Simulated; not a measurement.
# F on Cr(100): change of the work function, part 3 of 6

Aim: the work function of Cr(100) at several coverages of F (hollow site), and the dipole that each adsorbate carries.

Plane-wave DFT, PBEsol, built-in PAW (the session's first sound run).

So far, work function, upper face (eV): step 2 (the clean slab) 3.80.

## (3) The covered slab, k-mesh 5×5×1, coverage 0.25 ML (continued)

Valence density in the ca plane at fractional y = 0.250, with atoms of Cr and F within 0.2 Å of it. It is the smooth field of the valence electrons, not physical close to the nuclei.

Ten steps, logarithmic in the rise over the least value, from '0' (0 e/Å³) to '9' (18 e/Å³), each cell a mean:
```
00011112222221222222111000000000000000000000
00001122443222234432110000000000000000000000
00001125886322268862110000000000000000000000
00001126998422379973110000000000000000000000
00001125886322268862110000000000000000000000
00001122443222234432110000000000000000000000
00011112222221222222111000000000000000000000
00011112222222222222111000000000000000000000
00011122232222223222111221000000000000000000
00001124675222357632113554100000000000000000
00001126997322479952124786300000000000000000
00001126997322479952124786300000000000000000
00001124665222356632113554100000000000000000
00011122222222222222111221000000000000000000
00011112212222222222111000000000000000000000
```
Columns run along c (16.0 Å, from fractional 0.30 to 0.97 of the cell), rows up along a (5.8 Å). Atoms in or near the plane, at fractional coordinates: Cr at (0.43, 0.25), Cr at (0.55, 0.25), Cr at (0.43, 0.75), Cr at (0.55, 0.75), F at (0.66, 0.25).

Electrostatic potential energy in the ca plane at fractional y = 0.250, with atoms of Cr and F within 0.2 Å of it. With pseudopotentials it is smooth inside the atoms' cores, unlike the true potential.

Ten even steps from '0' (-38 eV) to '9' (7 eV), each cell a mean:
```
99999998888999988888889999999999999999999999
99999987435899863368999999999999999999999999
99999973001588620027999999999999999999999999
99999971000488510006999999999999999999999999
99999973001589720027999999999999999999999999
99999987435899864468999999999999999999999999
99999998888999988888889999999999999999999999
99999999989999998898889999999999999999999999
99999998667899876688889999999999999999999999
99999985113788631158998547999999999999999999
99999972000488400027996002999999999999999999
99999972000488400027996002999999999999999999
99999985113788631158998547999999999999999999
99999998767899876788889999999999999999999999
99999999999999999998889999999999999999999999
```
Columns run along c (16.0 Å, from fractional 0.30 to 0.97 of the cell; values clipped at the 3rd and 97th percentile), rows up along a (5.8 Å). Atoms in or near the plane, at fractional coordinates: Cr at (0.43, 0.25), Cr at (0.55, 0.25), Cr at (0.43, 0.75), Cr at (0.55, 0.75), F at (0.66, 0.25).

The relaxation took 9 steps and lowered the energy by 1.4 eV; the largest force on the free atoms ends at 0.0048 eV/Å.

By hand: a sheet of dipoles makes a step −p/(ε₀A) in the electron's potential. With e/ε₀ = 180.95 V·Å, p = -0.07450 e·Å and A = 33.18 Å², that is −180.95 × (-0.07450) / 33.18 = +0.406 eV, and the two vacuum levels of the run differ by +0.406 eV.

The covered face has 4.20 eV, +0.40 eV against the clean one; the bare back face has moved by +0.00 eV, a measure of how thin the slab is.

## (4) The covered slab, k-mesh 5×5×1, coverage 0.5 ML

System of this step: Cr10F (F/Cr(100)). The cell holds 22 atoms: 20 Cr and 2 F. Its edges and angles: a = 5.760 Å, b = 5.760 Å, c = 24.055 Å, α = 90.0°, β = 90.0°, γ = 90.0°. Vacuum lies along c.

Another coverage, to see how the dipoles act on each other as their distance changes.

File input.yaml:

```yaml
crystal:
  lattice:
    - [5.76, 0.0, 0.0]
    - [0.0, 5.76, 0.0]
    - [0.0, 0.0, 24.0549245152]
  atoms:
    - { symbol: Cr, position: [0.0, 0.0, 0.374143764], spin: 2.52 }
    - { symbol: Cr, position: [0.25, 0.25, 0.4340067662], spin: -1.31 }
    - { symbol: Cr, position: [0.0, 0.0, 0.4912535813], spin: 1.03 }
    - { symbol: Cr, position: [0.25, 0.25, 0.5520209038], spin: -1.17 }
    - { symbol: Cr, position: [0.0, 0.0, 0.6050704714], spin: 2.13 }
    - { symbol: Cr, position: [0.0, 0.5, 0.374143764], spin: 2.52 }
    - { symbol: Cr, position: [0.25, 0.75, 0.4340067662], spin: -1.31 }
    - { symbol: Cr, position: [0.0, 0.5, 0.4912535813], spin: 1.03 }
    - { symbol: Cr, position: [0.25, 0.75, 0.5520209038], spin: -1.17 }
    - { symbol: Cr, position: [0.0, 0.5, 0.6050704714], spin: 2.13 }
    - { symbol: Cr, position: [0.5, 0.0, 0.374143764], spin: 2.52 }
    - { symbol: Cr, position: [0.75, 0.25, 0.4340067662], spin: -1.31 }
    - { symbol: Cr, position: [0.5, 0.0, 0.4912535813], spin: 1.03 }
    - { symbol: Cr, position: [0.75, 0.25, 0.5520209038], spin: -1.17 }
    - { symbol: Cr, position: [0.5, 0.0, 0.6050704714], spin: 2.13 }
    - { symbol: Cr, position: [0.5, 0.5, 0.374143764], spin: 2.52 }
    - { symbol: Cr, position: [0.75, 0.75, 0.4340067662], spin: -1.31 }
    - { symbol: Cr, position: [0.5, 0.5, 0.4912535813], spin: 1.03 }
    - { symbol: Cr, position: [0.75, 0.75, 0.5520209038], spin: -1.17 }
    - { symbol: Cr, position: [0.5, 0.5, 0.6050704714], spin: 2.13 }
    - { symbol: F, position: [0.25, 0.25, 0.625856236] }
    - { symbol: F, position: [0.75, 0.75, 0.625856236] }
magnetization:
  spin_polarized: true
kpoints:
  mp_grid: { grid: [5, 5, 1] }
hamiltonian:
  xc: pbesol
scf:
  occupations: { method: fermi_dirac, width: 0.1 }
  convergence: { dr2_threshold: 1.0e-08 }
efield:
  axis: 3
  dipole_correction: true
  ramp_position: 0.97
  ramp_width: 0.06
relax:
  f_tol: 0.02
  max_steps: 60
  constraints: [{ sites: [0, 1, 5, 6, 10, 11, 15, 16] }]
output:
  bader: true
  dos: { projected: true, e_range: [-8, 4] }
  write_potential: true
  write_density: true
  volumetric_format: npy
```

Command:

```bash
> dft run input.yaml --threads 4 --pin off --max-ram 12288MiB --backend cpu --events-out ev --progress --plain --runs-dir out
```

Numbers of over 12 decimals in the logs are rounded to 6 here.

Log:

```text
[...]
Crystal: 22 atoms, lattice volume = 798.085 Å³
Basis set: ecut = 420 eV, 15669 PW (Γ), exchange–correlation on 80×80×324 points (8 copies of the dense FFT grid, shifted against one another)
Bands: 196, of which v1, the nominal top of the filled ones, is band 147 counted from 1 (146 counted from 0)
Symmetry: 16 space group operations
k-points: 6 of 25
[...]
Starting moments: Σ|m| = 32.64 μB on 20 of 22 sites
[...]
SCF iter   1: F=—  HF=-68615.783118 eV  |F-HF|=—  |Δ(HF+E_count)|=         —  Δρ=6.05e-2 (↑6.05e-2 ↓5.88e-2)  dr2=1.46e2  dr2_m=8.95e-1  M=12.256 μB ∫|m|=25.864 μB  β_m=1.00  ethr=3.10e-3  p=-0.000 e·Å  D=-3.52e-8 V/Å  ΔV_dip=0.00 eV  dr2_dipole=7.71e-1  V_vac-E_F(+/−)=6.18/6.18 eV  ⟨swp⟩=8.3  Hψ=11426  notcnv=0
[...]
SCF iter  18: F=-68568.388539 eV  HF=-68568.388539 eV  |F-HF|=6.84e-10  |Δ(HF+E_count)|=   6.66e-9  Δρ=2.60e-7 (↑2.27e-7 ↓2.60e-7)  dr2=1.70e-9  dr2_m=7.99e-11  M=16.381 μB ∫|m|=36.997 μB  ethr=1.90e-12  p=0.115 e·Å  D=2.60e-2 V/Å  ΔV_dip=-0.63 eV  dr2_dipole=3.08e-11  V_vac-E_F(+/−)=3.19/3.82 eV  ⟨swp⟩=6.9  Hψ=14849  notcnv=0
SCF 1 converged in 18 iterations: F = -68568.388539 eV  dr2 = 1.70e-9
[...]
relax step   1: F+E_penalty+E_count = -68568.38853869 eV  Δ(F+E_penalty+E_count) = +0.000e0 eV  max|allowed force component| = 5.872e0 eV/Å  Δτ_max = 0.0000 Å  (18 SCF iters, accepted)
[...]
SCF iter  13: F=-68569.394395 eV  HF=-68569.394395 eV  |F-HF|=6.69e-10  |Δ(HF+E_count)|=   2.82e-9  Δρ=1.97e-7 (↑1.97e-7 ↓1.56e-7)  dr2=1.82e-9  dr2_m=2.08e-11  M=16.319 μB ∫|m|=37.006 μB  ethr=1.00e-12  p=0.122 e·Å  D=2.77e-2 V/Å  ΔV_dip=-0.67 eV  dr2_dipole=1.31e-10  V_vac-E_F(+/−)=3.15/3.82 eV  ⟨swp⟩=6.6  Hψ=12512  notcnv=0
SCF 2 converged in 13 iterations: F = -68569.394395 eV  dr2 = 1.82e-9
[...]
relax step   2: F+E_penalty+E_count = -68569.39439520 eV  Δ(F+E_penalty+E_count) = -1.006e0 eV  max|allowed force component| = 3.822e0 eV/Å  Δτ_max = 0.1032 Å  (13 SCF iters, accepted)
SCF iter   1: F=—  HF=-68570.529106 eV  |F-HF|=—  |Δ(HF+E_count)|=         —  Δρ=4.78e-3 (↑4.78e-3 ↓3.61e-3)  dr2=3.30e-1  dr2_m=5.48e-2  M=16.040 μB ∫|m|=36.543 μB  β_m=1.00  ethr=2.00e-3  p=0.122 e·Å  D=2.77e-2 V/Å  ΔV_dip=-0.67 eV  dr2_dipole=3.77e-2  V_vac-E_F(+/−)=3.17/3.84 eV  ⟨swp⟩=4.1  Hψ=6003  notcnv=0
[...]
SCF iter  13: F=-68570.464334 eV  HF=-68570.464334 eV  |F-HF|=1.96e-9  |Δ(HF+E_count)|=   3.16e-9  Δρ=2.55e-7 (↑2.27e-7 ↓2.55e-7)  dr2=2.30e-9  dr2_m=4.25e-11  M=15.970 μB ∫|m|=36.423 μB  ethr=1.33e-12  p=0.108 e·Å  D=2.45e-2 V/Å  ΔV_dip=-0.59 eV  dr2_dipole=4.34e-11  V_vac-E_F(+/−)=3.22/3.81 eV  ⟨swp⟩=6.6  Hψ=13890  notcnv=0
SCF 3 converged in 13 iterations: F = -68570.464334 eV  dr2 = 2.30e-9
relax step   3: F+E_penalty+E_count = -68570.46433362 eV  Δ(F+E_penalty+E_count) = -1.070e0 eV  max|allowed force component| = 1.684e0 eV/Å  Δτ_max = 0.1949 Å  (13 SCF iters, accepted)
[...]
relax step   4: F+E_penalty+E_count = -68570.82804567 eV  Δ(F+E_penalty+E_count) = -3.637e-1 eV  max|allowed force component| = 8.059e-1 eV/Å  Δτ_max = 0.2000 Å  (14 SCF iters, accepted)
[...]
relax step   5: F+E_penalty+E_count = -68571.08445028 eV  Δ(F+E_penalty+E_count) = -2.564e-1 eV  max|allowed force component| = 2.791e-1 eV/Å  Δτ_max = 0.2000 Å  (13 SCF iters, accepted)
[...]
relax step   6: F+E_penalty+E_count = -68571.12299512 eV  Δ(F+E_penalty+E_count) = -3.854e-2 eV  max|allowed force component| = 1.603e-1 eV/Å  Δτ_max = 0.1647 Å  (14 SCF iters, accepted)
[...]
relax step   7: F+E_penalty+E_count = -68571.12282356 eV  Δ(F+E_penalty+E_count) = +1.716e-4 eV  max|allowed force component| = 1.168e-1 eV/Å  Δτ_max = 0.0445 Å  (13 SCF iters, rejected (line search))
[...]
relax step   8: F+E_penalty+E_count = -68571.12944688 eV  Δ(F+E_penalty+E_count) = -6.452e-3 eV  max|allowed force component| = 4.705e-2 eV/Å  Δτ_max = 0.0217 Å  (12 SCF iters, accepted)
SCF iter   1: F=—  HF=-68571.130388 eV  |F-HF|=—  |Δ(HF+E_count)|=         —  Δρ=2.90e-4 (↑2.30e-4 ↓2.90e-4)  dr2=4.70e-3  dr2_m=2.13e-4  M=14.972 μB ∫|m|=37.698 μB  β_m=1.00  ethr=1.21e-5  p=-0.142 e·Å  D=-3.21e-2 V/Å  ΔV_dip=0.77 eV  dr2_dipole=2.02e-3  V_vac-E_F(+/−)=4.56/3.79 eV  ⟨swp⟩=2.0  Hψ=3699  notcnv=0
[...]
SCF iter  11: F=-68571.130064 eV  HF=-68571.130064 eV  |F-HF|=7.28e-11  |Δ(HF+E_count)|=   6.17e-9  Δρ=2.95e-7 (↑2.95e-7 ↓2.11e-7)  dr2=5.16e-9  dr2_m=1.50e-10  M=14.969 μB ∫|m|=37.709 μB  ethr=1.00e-12  p=-0.131 e·Å  D=-2.98e-2 V/Å  ΔV_dip=0.72 eV  dr2_dipole=1.65e-9  V_vac-E_F(+/−)=4.52/3.80 eV  ⟨swp⟩=6.4  Hψ=13653  notcnv=0
SCF 9 converged in 11 iterations: F = -68571.130064 eV  dr2 = 5.16e-9
relax step   9: F+E_penalty+E_count = -68571.13006420 eV  Δ(F+E_penalty+E_count) = -6.173e-4 eV  max|allowed force component| = 4.463e-3 eV/Å  Δτ_max = 0.0141 Å  (11 SCF iters, accepted)
[...]
SCF converged after 11 iterations
Magnetization: 14.9686 μB (154.4843 up, 139.5157 down)
Absolute magnetization: 37.7093 μB (∫|ρ↑−ρ↓|, with the PAW one-centre terms)
[...]
Per-site moments (μB) at R_I (Å): [(2.537843, 1.028838), (-1.359876, 1.017179), (1.044706, 1.017179), (-1.232154, 1.010002), (2.190164, 0.992078), (2.537843, 1.028838), (-1.346258, 1.017179), (1.044706, 1.017179), (-1.277660, 1.002442), (2.190164, 0.992078), (2.537843, 1.028838), (-1.346258, 1.017179), (1.044706, 1.017179), (-1.277660, 1.002442), (2.190164, 0.992078), (2.537843, 1.028838), (-1.359876, 1.017179), (1.044706, 1.017179), (-1.232154, 1.010002), (2.190164, 0.992078), (0.040217, 0.992078), (0.040217, 0.992078)]
Free energy (F): -68571.130064 eV
[...]
Internal energy: -68570.619668 eV  (E = F + TS)
E sigma→0 (E₀):  -68570.874866 eV
Entropy (-TS):   -0.510396 eV (-23.200 meV/atom)
Fermi energy:    3.016329 eV
Dipole field:    D = -0.029793 V/Å  (p = -0.131400 e·Å, saw-weighted, corrected)
Work function:   Φ+ = 4.5161 eV   Φ− = 3.7994 eV
[...]
--- Forces (eV/Å), atoms counted from 1 ---
  atom   1  Cr     0.00000000     0.00000000     0.77147027
  atom   2  Cr    -0.00000000     0.00000000    -0.79311649
  atom   3  Cr    -0.00000000     0.00000000    -0.00057583
  atom   4  Cr    -0.00000000     0.00000000     0.00180590
  atom   5  Cr    -0.00000000     0.00000000     0.00216734
  atom   6  Cr     0.00000000    -0.00000000     0.77147027
  atom   7  Cr     0.00000000     0.00000000    -0.74979310
  atom   8  Cr    -0.00000000    -0.00000000    -0.00057583
  atom   9  Cr     0.00000000    -0.00000000    -0.00446334
  atom  10  Cr    -0.00000000    -0.00000000     0.00216734
  atom  11  Cr     0.00000000    -0.00000000     0.77147027
  atom  12  Cr     0.00000000     0.00000000    -0.74979310
  atom  13  Cr    -0.00000000    -0.00000000    -0.00057583
  atom  14  Cr     0.00000000     0.00000000    -0.00446334
  atom  15  Cr    -0.00000000    -0.00000000     0.00216734
  atom  16  Cr     0.00000000     0.00000000     0.77147027
  atom  17  Cr    -0.00000000     0.00000000    -0.79311649
  atom  18  Cr    -0.00000000     0.00000000    -0.00057583
  atom  19  Cr    -0.00000000    -0.00000000     0.00180590
  atom  20  Cr    -0.00000000     0.00000000     0.00216734
  atom  21  F      0.00000000     0.00000000    -0.00049777
  atom  22  F      0.00000000     0.00000000    -0.00049777
  max |Σ_I F_I| component: 1.17e-4 eV/Å
--- Band table (eV; the first three rows and the last of 12) ---
  k-point 0 ↑: bands = [... 143 lower, 2.1840, 2.1840, 2.5758, 2.7067, 2.8468, 2.8528, 2.8883, 2.9214, ... 45 higher]
  k-point 1 ↑: bands = [... 143 lower, 2.3679, 2.4077, 2.4708, 2.5979, 2.6513, 2.7004, 2.7935, 2.8914, ... 45 higher]
  k-point 2 ↑: bands = [... 143 lower, 2.1445, 2.1876, 2.2445, 2.4028, 2.4165, 2.4237, 2.5605, 2.8039, ... 45 higher]
  k-point 5 ↓: bands = [... 143 lower, 3.8126, 3.8452, 3.9073, 3.9527, 3.9824, 4.0044, 4.0046, 4.0256, ... 45 higher]
--- Relaxed structure (9 steps of the walk, 8 accepted, 0 SCFs on fresh bases) ---
  F+E_penalty+E_count = -68571.13006420 eV   max|allowed force component| = 4.463e-3 eV/Å
  atoms:
    - { symbol: Cr, position: [0.0, 0.0, 0.374143764] }
    - { symbol: Cr, position: [0.25, 0.25, 0.434007] }
    - { symbol: Cr, position: [0, 0, 0.491811] }
    - { symbol: Cr, position: [0.25, 0.25, 0.550535] }
    - { symbol: Cr, position: [0, 0, 0.607047] }
    - { symbol: Cr, position: [0.0, 0.5, 0.374143764] }
    - { symbol: Cr, position: [0.25, 0.750000, 0.434007] }
    - { symbol: Cr, position: [0, 0.5, 0.491811] }
    - { symbol: Cr, position: [0.25, 0.750000, 0.551919] }
    - { symbol: Cr, position: [0, 0.5, 0.607047] }
    - { symbol: Cr, position: [0.5, 0.0, 0.374143764] }
    - { symbol: Cr, position: [0.750000, 0.25, 0.434007] }
    - { symbol: Cr, position: [0.5, 0, 0.491811] }
    - { symbol: Cr, position: [0.750000, 0.25, 0.551919] }
    - { symbol: Cr, position: [0.5, 0, 0.607047] }
    - { symbol: Cr, position: [0.5, 0.5, 0.374143764] }
    - { symbol: Cr, position: [0.750000, 0.750000, 0.434007] }
    - { symbol: Cr, position: [0.5, 0.5, 0.491811] }
    - { symbol: Cr, position: [0.750000, 0.750000, 0.550535] }
    - { symbol: Cr, position: [0.5, 0.5, 0.607047] }
    - { symbol: F, position: [0.25, 0.25, 0.660236] }
    - { symbol: F, position: [0.750000, 0.750000, 0.660236] }
--- Bader charges: 22 sites ---
  site symbol  charge [e]  shift [e]    m [muB]
     0     Cr      0.0558     0.0002     2.9787
     1     Cr     -0.0518     0.0002    -1.4653
     2     Cr      0.0349     0.0001     1.1015
     3     Cr      0.0652     0.0001    -1.3106
     4     Cr      0.3456     0.0003     2.4256
     5     Cr      0.0558     0.0002     2.9787
     6     Cr     -0.0607     0.0002    -1.4497
     7     Cr      0.0349     0.0001     1.1015
     8     Cr     -0.0345     0.0005    -1.3938
     9     Cr      0.3457     0.0003     2.4256
    10     Cr      0.0558     0.0002     2.9787
    11     Cr     -0.0608     0.0002    -1.4497
    12     Cr      0.0350     0.0001     1.1015
    13     Cr     -0.0344     0.0005    -1.3938
    14     Cr      0.3457     0.0003     2.4256
    15     Cr      0.0558     0.0002     2.9787
    16     Cr     -0.0518     0.0002    -1.4653
    17     Cr      0.0349     0.0001     1.1015
    18     Cr      0.0652     0.0001    -1.3106
    19     Cr      0.3456     0.0003     2.4256
    20      F     -0.7910     0.0002     0.0921
    21      F     -0.7910     0.0002     0.0921
  estimated error of the sums over rays = 5.7e-4 e
```

Run time: 14 min. Hardware: 4 threads of Arm Neoverse V2, shared host; peak memory 4.1 GiB; 54 min of CPU time.

The steps of the relaxation:

| step | energy less that of the first step (eV) | largest force component (eV/Å) |
| --- | --- | --- |
| 1 | 0.0000 | 5.8717 |
| 2 | -1.0059 | 3.8222 |
| 3 | -2.0758 | 1.6842 |
| 4 | -2.4395 | 0.8059 |
| 5 | -2.6959 | 0.2791 |
| 6 | -2.7345 | 0.1603 |
| 7 | -2.7343 | 0.1168 |
| 8 | -2.7409 | 0.0471 |
| 9 | -2.7415 | 0.0045 |

Relaxation step 7 was tried and not accepted.

The run keeps the 16 symmetry operations that it works with, so distortions that break them were not tested.

The atoms that moved most (Å):

| atom | dx | dy | dz | length |
| --- | --- | --- | --- | --- |
| F21 | 0.000 | 0.000 | 0.827 | 0.827 |
| F22 | 0.000 | 0.000 | 0.827 | 0.827 |
| Cr5 | 0.000 | 0.000 | 0.048 | 0.048 |
| Cr10 | 0.000 | 0.000 | 0.048 | 0.048 |
| Cr15 | 0.000 | 0.000 | 0.048 | 0.048 |
| Cr20 | 0.000 | 0.000 | 0.048 | 0.048 |
| Cr19 | 0.000 | 0.000 | -0.036 | 0.036 |
| Cr4 | 0.000 | 0.000 | -0.036 | 0.036 |

The relaxed structure:

```xyz
22
Lattice="5.7600 0.0000 0.0000 0.0000 5.7600 0.0000 0.0000 0.0000 24.0549" Properties=species:S:1:pos:R:3
Cr    0.0000    0.0000    9.0000
Cr    1.4400    1.4400   10.4400
Cr    0.0000    0.0000   11.8305
Cr    1.4400    1.4400   13.2431
Cr    0.0000    0.0000   14.6025
Cr    0.0000    2.8800    9.0000
Cr    1.4400    4.3200   10.4400
Cr    0.0000    2.8800   11.8305
Cr    1.4400    4.3200   13.2764
Cr    0.0000    2.8800   14.6025
Cr    2.8800    0.0000    9.0000
Cr    4.3200    1.4400   10.4400
Cr    2.8800    0.0000   11.8305
Cr    4.3200    1.4400   13.2764
Cr    2.8800    0.0000   14.6025
Cr    2.8800    2.8800    9.0000
Cr    4.3200    4.3200   10.4400
Cr    2.8800    2.8800   11.8305
Cr    4.3200    4.3200   13.2431
Cr    2.8800    2.8800   14.6025
F     1.4400    1.4400   15.8819
F     4.3200    4.3200   15.8819
```

Numbers from this step:

```
energy at zero smearing        : -68570.8749 eV
total moment                   : 14.97 μB
work function, upper face      : 4.516 eV
work function, lower face      : 3.799 eV
dipole along the normal        : -0.1314 e·Å
step between the vacuum levels : 0.7167 eV
```

The density of states has structure finer than the step of the table below, so its rows give means over 0.25 eV, whole bins alone (the curve runs from -8 to 1.98 eV). Peaks (eV: height): total -2.590: 53.7, -2.140: 67.1, -2.050: 52.2, 0.930: 77.7, 1.080: 77.8, 1.230: 86.5, 1.440: 57.5; up -2.200: 40.9, -2.050: 38.8, -1.080: 32.5, 1.050: 34.9, 1.110: 43.1, 1.230: 44.3, 1.440: 32.1; down -5.710: 30.0, -2.350: 32.8, -2.140: 36.3, 0.930: 56.0, 1.080: 50.9, 1.230: 42.3, 1.710: 30.8.

Table of density of states by energy, zero at the Fermi level; means over each step; values in states/eV a cell:

| energy (eV) | total | up | down |
| --- | --- | --- | --- |
| -7.50 | 0 | 0 | 0 |
| -7.25 | 0.718 | 0.485 | 0.233 |
| -7.00 | 1.56 | 0.804 | 0.755 |
| -6.75 | 2.23 | 1.42 | 0.808 |
| -6.50 | 2.65 | 1.16 | 1.48 |
| -6.25 | 8.56 | 7.54 | 1.02 |
| -6.00 | 20.3 | 10.1 | 10.1 |
| -5.75 | 17.6 | 5.96 | 11.6 |
| -5.50 | 1.94 | 1.11 | 0.835 |
| -5.25 | 4.27 | 2.59 | 1.68 |
| -5.00 | 3.39 | 0.956 | 2.43 |
| -4.75 | 4.67 | 3.02 | 1.65 |
| -4.50 | 5.65 | 2.73 | 2.92 |
| -4.25 | 8.31 | 4.22 | 4.09 |
| -4.00 | 11.8 | 5.62 | 6.20 |
| -3.75 | 19.5 | 10.7 | 8.78 |
| -3.50 | 19.6 | 10.2 | 9.47 |
| -3.25 | 21.0 | 14.1 | 6.92 |
| -3.00 | 27.3 | 15.2 | 12.1 |
| -2.75 | 28.4 | 11.1 | 17.4 |
| -2.50 | 31.2 | 17.0 | 14.1 |
| -2.25 | 36.8 | 19.5 | 17.3 |
| -2.00 | 37.0 | 24.5 | 12.5 |
| -1.75 | 31.9 | 18.3 | 13.6 |
| -1.50 | 34.2 | 18.0 | 16.2 |
| -1.25 | 31.0 | 16.2 | 14.8 |
| -1.00 | 38.2 | 21.9 | 16.3 |
| -0.75 | 29.8 | 17.0 | 12.8 |
| -0.50 | 19.5 | 12.2 | 7.25 |
| -0.25 | 17.2 | 11.6 | 5.60 |
| 0.00 | 14.6 | 9.43 | 5.15 |
| 0.25 | 15.2 | 10.3 | 4.95 |
| 0.50 | 21.2 | 10.9 | 10.3 |
| 0.75 | 27.0 | 13.1 | 13.9 |
| 1.00 | 59.5 | 24.8 | 34.8 |
| 1.25 | 51.0 | 26.7 | 24.3 |
| 1.50 | 39.7 | 21.9 | 17.7 |
| 1.75 | 34.8 | 13.6 | 21.2 |

Projected DOS per atom over height of the atomic layer and energy from the Fermi level. Layers: Cr4 Cr4 Cr4 Cr4 Cr4 F2 from below.

Ten even steps from '0' (0.0 states/eV) to '9' (7.2 states/eV), each cell a mean:
```
222220
234320
223320
100010
100010
111010
321120
222220
222210
122210
121210
111110
012100
001000
000000
000000
000002
000009
000001
000000
000000
000000
```
Columns: height of the atomic layer (Å) from 9 to 15.9 (not evenly spaced); rows upwards: energy from the Fermi level (eV) from -7.96 to 1.95.

Projected DOS per atom, spin up over height of the atomic layer and energy from the Fermi level. Layers: Cr4 Cr4 Cr4 Cr4 Cr4 F2 from below.

Ten even steps from '_' (0.00 states/eV) to '@' (3.81 states/eV), each cell a mean:
```
__--..--..__
..======..__
__::..--..__
....__....__
::______..__
::__..__::__
==......==__
--..::..--__
--..::..::__
--..::::::__
........::__
::..::....__
....::..____
____..______
____________
____________
____________
__________@@
__________--
____________
____________
____________
```
Columns: height of the atomic layer (Å) from 9 to 15.9 (not evenly spaced); rows upwards: energy from the Fermi level (eV) from -7.96 to 1.95.

Projected DOS per atom, spin down over height of the atomic layer and energy from the Fermi level. Layers: Cr4 Cr4 Cr4 Cr4 Cr4 F2 from below.

Ten even steps from '_' (0.00 states/eV) to '@' (3.42 states/eV), each cell a mean:
```
--..::..==__
==--==::==__
==::==::--__
..__..__..__
________..__
__..__..____
..--..::..__
..--..--..__
__--..--____
__--..--..__
..--..--..__
__......____
__......____
______..____
____________
____________
__________++
__________@@
____________
____________
____________
____________
```
Columns: height of the atomic layer (Å) from 9 to 15.9 (not evenly spaced); rows upwards: energy from the Fermi level (eV) from -7.96 to 1.95.

(Part 3 of 6 ends here.)

[Logs are printed without paths, hosts, clocks, repeated set-up lines and the standing remarks that a program may print on its own settings, such as how far it seeks lower states.]

[Hosts, paths, dates, database ids (printed as entryN), source tags and the programs' standing remarks are cut or masked in the printed files.]

[Maps of the electrostatic potential energy from the program leave out the sawtooth potential of an applied field or a dipole correction, so their vacuum need not be flat; planar profiles and work functions include it.]

[The density of states shown here was stored with 400 of the rows of the run's finer table, so its peaks can read low, often by over a quarter, or be missed, and its means over a window can be off by a tenth or more.]
